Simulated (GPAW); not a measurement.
# A Re chain with one bond drawn out by 0.6 Å: converging a transmission, part 2 of 3

Aim: the cheapest settings that leave the conductance of a Re chain with one bond drawn out by 0.6 Å unchanged.

GPAW 26.7.0; GPAW LCAO, PAW setups; Landauer transmission from Green's functions with principal layers (ASE), zero bias.

So far, transmission at the Fermi level (one spin): step 2 (the reference run) 3.22; step 3 (SCF mesh 1×1×1) 3.22; step 4 (SCF mesh 1×1×2) 3.23; step 7 (energies [-2, 2, 0.2] eV) 3.22.

## (8) Energy step: de = 0.1

run.py reads:

```python
import json
import numpy as np
from ase import Atoms
from ase.transport.calculators import TransportCalculator
from gpaw import GPAW, FermiDirac
from gpaw.lcao.tools import get_lcao_hamiltonian
from scipy.linalg import eigh

# The junction with lead layers at both ends, along the third cell vector
device = Atoms(
    ['Re', 'Re', 'Re', 'Re', 'Re', 'Re', 'Re', 'Re', 'Re', 'Re', 'Re', 'Re', 'Re', 'Re'],
    positions=[
        [4.50000, 4.50000, 1.12500],
        [4.50000, 4.50000, 3.37500],
        [4.50000, 4.50000, 5.62500],
        [4.50000, 4.50000, 7.87500],
        [4.50000, 4.50000, 10.12500],
        [4.50000, 4.50000, 12.37500],
        [4.50000, 4.50000, 14.62500],
        [4.50000, 4.50000, 17.47500],
        [4.50000, 4.50000, 19.72500],
        [4.50000, 4.50000, 21.97500],
        [4.50000, 4.50000, 24.22500],
        [4.50000, 4.50000, 26.47500],
        [4.50000, 4.50000, 28.72500],
        [4.50000, 4.50000, 30.97500]],
    cell=[[9.0, 0.0, 0.0], [0.0, 9.0, 0.0], [0.0, 0.0, 32.1]],
    pbc=True)

# One principal layer of the lead: the first 5 atoms of the device
lead = Atoms(
    ['Re', 'Re', 'Re', 'Re', 'Re'],
    positions=[
        [4.50000, 4.50000, 1.12500],
        [4.50000, 4.50000, 3.37500],
        [4.50000, 4.50000, 5.62500],
        [4.50000, 4.50000, 7.87500],
        [4.50000, 4.50000, 10.12500]],
    cell=[[9.0, 0.0, 0.0], [0.0, 9.0, 0.0], [0.0, 0.0, 11.25]],
    pbc=True)

settings = dict(mode='lcao', basis='szp(dzp)', xc='LDA', h=0.2,
                occupations=FermiDirac(0.1), maxiter=250,
                mixer=dict(beta=0.1, nmaxold=8, weight=100.0),
                convergence=dict(density=0.0001))
energies = np.arange(-2, 2 + 1e-9, 0.1)
eta = 0.0001
n1, n2 = 1, 1
# k and -k transmit alike, so half of the mesh across the current serves
mesh = [(i, j) for i in range(n1) for j in range(n2) if (i, j) <= (-i % n1, -j % n2)]
weights = np.array([1 if (i, j) == (-i % n1, -j % n2) else 2 for i, j in mesh]) / (n1 * n2)

# [... helper functions left out ...]
fermi_lead = ground_state(lead, (1, 1, 10), 'lead.txt')
fermi_device = ground_state(device, (1, 1, 3), 'device.txt')
# [... loop over the mesh left out, but for ...]
        # Shift the lead onto the potential of the device's first layer
        shift = ((H[:, 0, 0] - H0[:, 0, 0]) / S0[0, 0]).real.mean()
# [...]
kT = 8.617333e-5 * 300
bias = [0.1, 0.2, 0.5, 1.0, 1.5, 2.0]
# [... integrals and printing left out ...]
```

On the command line:

```bash
> OMP_NUM_THREADS=1 OPENBLAS_NUM_THREADS=1 python run.py
```

The log of the run:

```text
basis functions: device 210, principal layer 75
Fermi level: lead -3.2334 eV, device -3.2534 eV; lead shifted by 0.0088 eV
largest coupling past the next layer 1.63e-06 eV, largest misfit of the first layer 0.177 eV
  E-E_F (eV)   T (one spin)  [channel counts left out]
    -2.000    1.5866e+00
    -1.900    1.6484e+00
    -1.800    1.7104e+00
    -1.700    1.7681e+00
    -1.600    1.8207e+00
    -1.500    1.8703e+00
    -1.400    1.9193e+00
    -1.300    1.9689e+00
    -1.200    2.0189e+00
    -1.100    2.0690e+00
    -1.000    2.2707e+00
    -0.900    2.4084e+00
    -0.800    2.4990e+00
    -0.700    2.5794e+00
    -0.600    2.6264e+00
    -0.500    2.6697e+00
[...]
1.300    2.4383e+00
     1.400    2.4395e+00
     1.500    2.4343e+00
     1.600    2.4120e+00
     1.700    2.3567e+00
     1.800    2.2476e+00
     1.900    2.1563e+00
     2.000    1.8547e+00
conductance at 300 K: 3.2187 G0 a cell; thermopower -2.515 uV/K
current from the zero-bias T(E) at 0.1 V: 24.935 uA
current from the zero-bias T(E) at 0.2 V: 49.845 uA
current from the zero-bias T(E) at 0.5 V: 123.97 uA
current from the zero-bias T(E) at 1.0 V: 241.19 uA
current from the zero-bias T(E) at 1.5 V: 348.34 uA
current from the zero-bias T(E) at 2.0 V: 446.33 uA
```

Run time: 87 s. Hardware: 1 thread of Intel Xeon Platinum 8488C (Sapphire Rapids), shared host; peak memory 1.2 GiB.

Numbers from this step:

* conductance: 3.219 G₀
* thermopower: -2.515 μV/K

One spin. The transmission, zone mean by energy, zero at the Fermi level:

```
energy (eV)  transmission, zone mean
      -2.00                     1.59
      -1.80                     1.71
      -1.60                     1.82
      -1.40                     1.92
      -1.20                     2.02
      -1.00                     2.27
      -0.90                     2.41
      -0.70                     2.58
      -0.50                     2.67
      -0.30                     2.85
      -0.10                     3.11
       0.00                     3.22
       0.10                     3.33
       0.20                     3.40
       0.30                     3.39
       0.50                     3.09
       0.70                     2.82
       0.90                     2.62
       1.00                     2.51
       1.20                     2.44
       1.40                     2.44
       1.60                     2.41
       1.80                     2.25
       2.00                     1.85
```

Not self-consistent under bias; the bias window is split evenly. Table of current through one cell, from the zero-bias transmission by bias:

```
bias (V)  current through one cell, from the zero-bias transmission (μA)
   0.100                                                            24.9
   0.200                                                            49.8
   0.500                                                             124
   1.000                                                             241
   1.500                                                             348
   2.000                                                             446
```

The conductance equals that of the base run to 0.2 %.

## (9) Energy step: de = 0.025

run.py: that of step 8 with these lines changed.

```diff
@@ -45,3 +45,3 @@
                 convergence=dict(density=0.0001))
-energies = np.arange(-2, 2 + 1e-9, 0.1)
+energies = np.arange(-2, 2 + 1e-9, 0.025)
 eta = 0.0001
```

The log of the run:

```text
basis functions: device 210, principal layer 75
Fermi level: lead -3.2334 eV, device -3.2534 eV; lead shifted by 0.0088 eV
largest coupling past the next layer 1.63e-06 eV, largest misfit of the first layer 0.177 eV
  E-E_F (eV)   T (one spin)  [channel counts left out]
    -2.000    1.5866e+00
    -1.975    1.6018e+00
    -1.950    1.6172e+00
[...]
1.975    1.9882e+00
     2.000    1.8547e+00
conductance at 300 K: 3.2199 G0 a cell; thermopower -2.527 uV/K
current from the zero-bias T(E) at 0.1 V: 24.944 uA
current from the zero-bias T(E) at 0.2 V: 49.867 uA
current from the zero-bias T(E) at 0.5 V: 124.06 uA
current from the zero-bias T(E) at 1.0 V: 241.35 uA
current from the zero-bias T(E) at 1.5 V: 348.48 uA
current from the zero-bias T(E) at 2.0 V: 446.54 uA
```

It took 95 s on 1 thread; peak memory 1.2 GiB.

The conductance equals that of the base run to 0.2 %.

## (10) Varying the energy step: de = 0.0125

run.py: that of step 9 with these lines changed.

```diff
@@ -45,3 +45,3 @@
                 convergence=dict(density=0.0001))
-energies = np.arange(-2, 2 + 1e-9, 0.025)
+energies = np.arange(-2, 2 + 1e-9, 0.0125)
 eta = 0.0001
```

The log of the run:

```text
basis functions: device 210, principal layer 75
Fermi level: lead -3.2334 eV, device -3.2534 eV; lead shifted by 0.0088 eV
largest coupling past the next layer 1.63e-06 eV, largest misfit of the first layer 0.177 eV
  E-E_F (eV)   T (one spin)  [channel counts left out]
    -2.000    1.5866e+00
    -1.988    1.5942e+00
    -1.975    1.6018e+00
[...]
1.987    1.9325e+00
     2.000    1.8547e+00
conductance at 300 K: 3.2199 G0 a cell; thermopower -2.528 uV/K
current from the zero-bias T(E) at 0.1 V: 24.945 uA
current from the zero-bias T(E) at 0.2 V: 49.868 uA
current from the zero-bias T(E) at 0.5 V: 124.07 uA
current from the zero-bias T(E) at 1.0 V: 241.35 uA
current from the zero-bias T(E) at 1.5 V: 348.49 uA
current from the zero-bias T(E) at 2.0 V: 446.58 uA
```

Wall time 1.7 min (1 thread); peak memory 1.2 GiB.

One spin. The transmission, zone mean by energy, zero at the Fermi level:

```csv
energy (eV),"transmission, zone mean"
-2.000,1.59
-1.900,1.65
-1.800,1.71
-1.700,1.77
-1.600,1.82
-1.500,1.87
-1.400,1.92
-1.300,1.97
-1.200,2.02
-1.100,2.07
-1.000,2.27
-0.900,2.41
-0.800,2.50
-0.700,2.58
-0.600,2.63
-0.500,2.67
-0.400,2.74
-0.300,2.85
-0.200,2.98
-0.100,3.11
0.000,3.22
0.100,3.33
0.200,3.40
0.250,3.41
0.300,3.39
0.400,3.26
0.500,3.09
0.600,2.94
0.700,2.82
0.800,2.72
0.900,2.62
1.000,2.51
1.100,2.44
1.200,2.44
1.300,2.44
1.400,2.44
1.500,2.43
1.600,2.41
1.700,2.36
1.800,2.25
1.900,2.16
2.000,1.85
```

The conductance equals that of the base run to 0.2 %.

## (11) Convergence in the energy step

The runs and the base run on one axis.

This step: convergence of the conductance (GPAW 26.7.0).

The conductance stays at 3.22 G₀ for energy step from 0.0125 to 0.2 eV.

## (12) Varying the grid spacing

The real-space grid carries density and potential; a coarse one breaks translation symmetry along the lead and scatters electrons that should pass.

This step: GPAW LCAO, PAW setups; Landauer transmission from Green's functions with principal layers (ASE), zero bias (GPAW 26.7.0).

run.py: that of step 10 with these lines changed.

```diff
@@ -41,3 +41,3 @@
 
-settings = dict(mode='lcao', basis='szp(dzp)', xc='LDA', h=0.2,
+settings = dict(mode='lcao', basis='szp(dzp)', xc='LDA', h=0.3,
                 occupations=FermiDirac(0.1), maxiter=250,
@@ -45,3 +45,3 @@
                 convergence=dict(density=0.0001))
-energies = np.arange(-2, 2 + 1e-9, 0.0125)
+energies = np.arange(-2, 2 + 1e-9, 0.05)
 eta = 0.0001
```

The log of the run:

```text
basis functions: device 210, principal layer 75
Fermi level: lead -3.2305 eV, device -3.2500 eV; lead shifted by 0.0101 eV
largest coupling past the next layer 1.63e-06 eV, largest misfit of the first layer 0.173 eV
  E-E_F (eV)   T (one spin)  [channel counts left out]
    -2.000    1.5903e+00
    -1.950    1.6204e+00
    -1.900    1.6510e+00
    -1.850    1.6817e+00
    -1.800    1.7120e+00
    -1.750    1.7412e+00
    -1.700    1.7693e+00
    -1.650    1.7961e+00
    -1.600    1.8222e+00
    -1.550    1.8475e+00
    -1.500    1.8724e+00
    -1.450    1.8972e+00
    -1.400    1.9217e+00
    -1.350    1.9463e+00
    -1.300    1.9709e+00
    -1.250    1.9956e+00
[...]
1.650    2.3851e+00
     1.700    2.3504e+00
     1.750    2.3021e+00
     1.800    2.2409e+00
     1.850    2.2018e+00
     1.900    2.1415e+00
     1.950    2.0422e+00
     2.000    1.8023e+00
conductance at 300 K: 3.2199 G0 a cell; thermopower -2.489 uV/K
current from the zero-bias T(E) at 0.1 V: 24.944 uA
current from the zero-bias T(E) at 0.2 V: 49.866 uA
current from the zero-bias T(E) at 0.5 V: 124.06 uA
current from the zero-bias T(E) at 1.0 V: 241.33 uA
current from the zero-bias T(E) at 1.5 V: 348.48 uA
current from the zero-bias T(E) at 2.0 V: 446.53 uA
```

Wall time 34 s (1 thread); peak memory 0.48 GiB.

Numbers from this step:

```
thermopower                                 : -2.489 μV/K
largest misfit of the first principal layer : 0.1731 eV
shift that aligns the lead                  : 0.01012 eV
```

One spin. Transmission, zone mean against energy, zero at the Fermi level:

```
energy (eV)  transmission, zone mean
     -2.000                     1.59
     -1.800                     1.71
     -1.600                     1.82
     -1.400                     1.92
     -1.200                     2.02
     -1.000                     2.27
     -0.800                     2.50
     -0.600                     2.63
     -0.400                     2.75
     -0.200                     2.98
      0.000                     3.22
      0.200                     3.40
      0.250                     3.41
      0.400                     3.26
      0.600                     2.94
      0.800                     2.72
      1.000                     2.51
      1.200                     2.44
      1.400                     2.44
      1.600                     2.41
      1.800                     2.24
      2.000                     1.80
```

Not self-consistent under bias; the bias window is split evenly. Current through one cell, from the zero-bias transmission against bias:

```csv
bias (V),"current through one cell, from the zero-bias transmission (μA)"
0.100,24.9
0.200,49.9
0.500,124
1.000,241
1.500,348
2.000,447
```

The conductance equals that of the base run to 0.2 %.

## (13) Varying the grid spacing

run.py: that of step 12 with these lines changed.

```diff
@@ -41,3 +41,3 @@
 
-settings = dict(mode='lcao', basis='szp(dzp)', xc='LDA', h=0.3,
+settings = dict(mode='lcao', basis='szp(dzp)', xc='LDA', h=0.26,
                 occupations=FermiDirac(0.1), maxiter=250,
```

The log of the run:

```text
basis functions: device 210, principal layer 75
Fermi level: lead -3.2329 eV, device -3.2525 eV; lead shifted by 0.0090 eV
largest coupling past the next layer 1.63e-06 eV, largest misfit of the first layer 0.178 eV
  E-E_F (eV)   T (one spin)  [channel counts left out]
    -2.000    1.5879e+00
    -1.950    1.6182e+00
    -1.900    1.6491e+00
    -1.850    1.6801e+00
    -1.800    1.7106e+00
    -1.750    1.7400e+00
    -1.700    1.7680e+00
    -1.650    1.7947e+00
    -1.600    1.8205e+00
    -1.550    1.8455e+00
    -1.500    1.8701e+00
    -1.450    1.8946e+00
    -1.400    1.9186e+00
    -1.350    1.9438e+00
    -1.300    1.9689e+00
    -1.250    1.9941e+00
[...]
1.650    2.3893e+00
     1.700    2.3561e+00
     1.750    2.3095e+00
     1.800    2.2472e+00
     1.850    2.2111e+00
     1.900    2.1550e+00
     1.950    2.0629e+00
     2.000    1.8478e+00
conductance at 300 K: 3.2212 G0 a cell; thermopower -2.554 uV/K
current from the zero-bias T(E) at 0.1 V: 24.954 uA
current from the zero-bias T(E) at 0.2 V: 49.882 uA
current from the zero-bias T(E) at 0.5 V: 124.05 uA
current from the zero-bias T(E) at 1.0 V: 241.3 uA
current from the zero-bias T(E) at 1.5 V: 348.44 uA
current from the zero-bias T(E) at 2.0 V: 446.51 uA
```

Wall time 52 s (1 thread); peak memory 0.71 GiB.

Numbers from this step:

| Property | Result |
| --- | --- |
| conductance | 3.221 G₀ |
| thermopower | -2.554 μV/K |
| largest misfit of the first principal layer | 0.1781 eV |
| shift that aligns the lead | 0.009007 eV |
| transmission at the Fermi level (one spin) | 3.223 |

One spin. The transmission, zone mean by energy, zero at the Fermi level:

| energy (eV) | transmission, zone mean |
| --- | --- |
| -2.00 | 1.59 |
| -1.90 | 1.65 |
| -1.80 | 1.71 |
| -1.70 | 1.77 |
| -1.55 | 1.85 |
| -1.45 | 1.89 |
| -1.35 | 1.94 |
| -1.25 | 1.99 |
| -1.15 | 2.04 |
| -1.05 | 2.18 |
| -0.90 | 2.41 |
| -0.80 | 2.50 |
| -0.70 | 2.58 |
| -0.60 | 2.63 |
| -0.50 | 2.67 |
| -0.40 | 2.74 |
| -0.25 | 2.91 |
| -0.15 | 3.04 |
| -0.05 | 3.16 |
| 0.00 | 3.22 |
| 0.05 | 3.28 |
| 0.15 | 3.37 |
| 0.25 | 3.41 |
| 0.40 | 3.26 |
| 0.50 | 3.09 |
| 0.60 | 2.94 |
| 0.70 | 2.82 |
| 0.80 | 2.72 |
| 0.90 | 2.61 |
| 1.05 | 2.46 |
| 1.15 | 2.44 |
| 1.25 | 2.44 |
| 1.35 | 2.44 |
| 1.45 | 2.44 |
| 1.55 | 2.43 |
| 1.70 | 2.36 |
| 1.80 | 2.25 |
| 1.90 | 2.15 |
| 2.00 | 1.85 |

Not self-consistent under bias; the bias window is split evenly. The current through one cell, from the zero-bias transmission by bias:

```
bias (V)  current through one cell, from the zero-bias transmission (μA)
   0.100                                                            25.0
   0.200                                                            49.9
   0.500                                                             124
   1.000                                                             241
   1.500                                                             348
   2.000                                                             447
```

The conductance equals that of the base run to 0.2 %.

## (14) Grid spacing: h = 0.22

run.py: that of step 13 with these lines changed.

```diff
@@ -41,3 +41,3 @@
 
-settings = dict(mode='lcao', basis='szp(dzp)', xc='LDA', h=0.26,
+settings = dict(mode='lcao', basis='szp(dzp)', xc='LDA', h=0.22,
                 occupations=FermiDirac(0.1), maxiter=250,
```

The log of the run:

```text
basis functions: device 210, principal layer 75
Fermi level: lead -3.2333 eV, device -3.2531 eV; lead shifted by 0.0092 eV
largest coupling past the next layer 1.63e-06 eV, largest misfit of the first layer 0.177 eV
  E-E_F (eV)   T (one spin)  [channel counts left out]
    -2.000    1.5871e+00
    -1.950    1.6174e+00
    -1.900    1.6485e+00
[...]
1.950    2.0665e+00
     2.000    1.8597e+00
conductance at 300 K: 3.222 G0 a cell; thermopower -2.557 uV/K
current from the zero-bias T(E) at 0.1 V: 24.96 uA
current from the zero-bias T(E) at 0.2 V: 49.895 uA
current from the zero-bias T(E) at 0.5 V: 124.08 uA
current from the zero-bias T(E) at 1.0 V: 241.32 uA
current from the zero-bias T(E) at 1.5 V: 348.48 uA
current from the zero-bias T(E) at 2.0 V: 446.55 uA
```

Wall time 66 s (1 thread); peak memory 0.96 GiB.

One spin. Table of transmission, zone mean by energy, zero at the Fermi level:

```
energy (eV)  transmission, zone mean
      -2.00                     1.59
      -1.85                     1.68
      -1.70                     1.77
      -1.60                     1.82
      -1.45                     1.89
      -1.30                     1.97
      -1.15                     2.04
      -1.05                     2.18
      -0.90                     2.41
      -0.75                     2.54
      -0.60                     2.63
      -0.50                     2.67
      -0.35                     2.79
      -0.20                     2.98
      -0.05                     3.17
       0.00                     3.22
       0.05                     3.28
       0.20                     3.40
       0.25                     3.41
       0.35                     3.33
       0.50                     3.09
       0.60                     2.94
       0.75                     2.77
       0.90                     2.61
       1.05                     2.46
       1.15                     2.44
       1.30                     2.44
       1.45                     2.44
       1.60                     2.41
       1.70                     2.36
       1.85                     2.21
       2.00                     1.86
```

The conductance equals that of the base run to 0.2 %.

## (15) Varying the grid spacing

run.py: that of step 14 with these lines changed.

```diff
@@ -41,3 +41,3 @@
 
-settings = dict(mode='lcao', basis='szp(dzp)', xc='LDA', h=0.22,
+settings = dict(mode='lcao', basis='szp(dzp)', xc='LDA', h=0.16,
                 occupations=FermiDirac(0.1), maxiter=250,
```

The log of the run:

```text
basis functions: device 210, principal layer 75
Fermi level: lead -3.2336 eV, device -3.2538 eV; lead shifted by 0.0087 eV
largest coupling past the next layer 1.63e-06 eV, largest misfit of the first layer 0.177 eV
  E-E_F (eV)   T (one spin)  [channel counts left out]
    -2.000    1.5863e+00
    -1.950    1.6169e+00
    -1.900    1.6482e+00
[...]
1.950    2.0648e+00
     2.000    1.8564e+00
conductance at 300 K: 3.2184 G0 a cell; thermopower -2.513 uV/K
current from the zero-bias T(E) at 0.1 V: 24.933 uA
current from the zero-bias T(E) at 0.2 V: 49.845 uA
current from the zero-bias T(E) at 0.5 V: 124.02 uA
current from the zero-bias T(E) at 1.0 V: 241.28 uA
current from the zero-bias T(E) at 1.5 V: 348.42 uA
current from the zero-bias T(E) at 2.0 V: 446.46 uA
```

Wall time 2.9 min (1 thread); peak memory 2.3 GiB.

The conductance equals that of the base run to 0.2 %.

[end of part 2 of 3]

[Logs are printed without paths, hosts, clocks, repeated set-up lines and the standing remarks that a program may print on its own settings, such as how far it seeks lower states.]

[Hosts, paths, dates, database ids (printed as entryN), source tags and the programs' standing remarks are cut or masked in the printed files.]
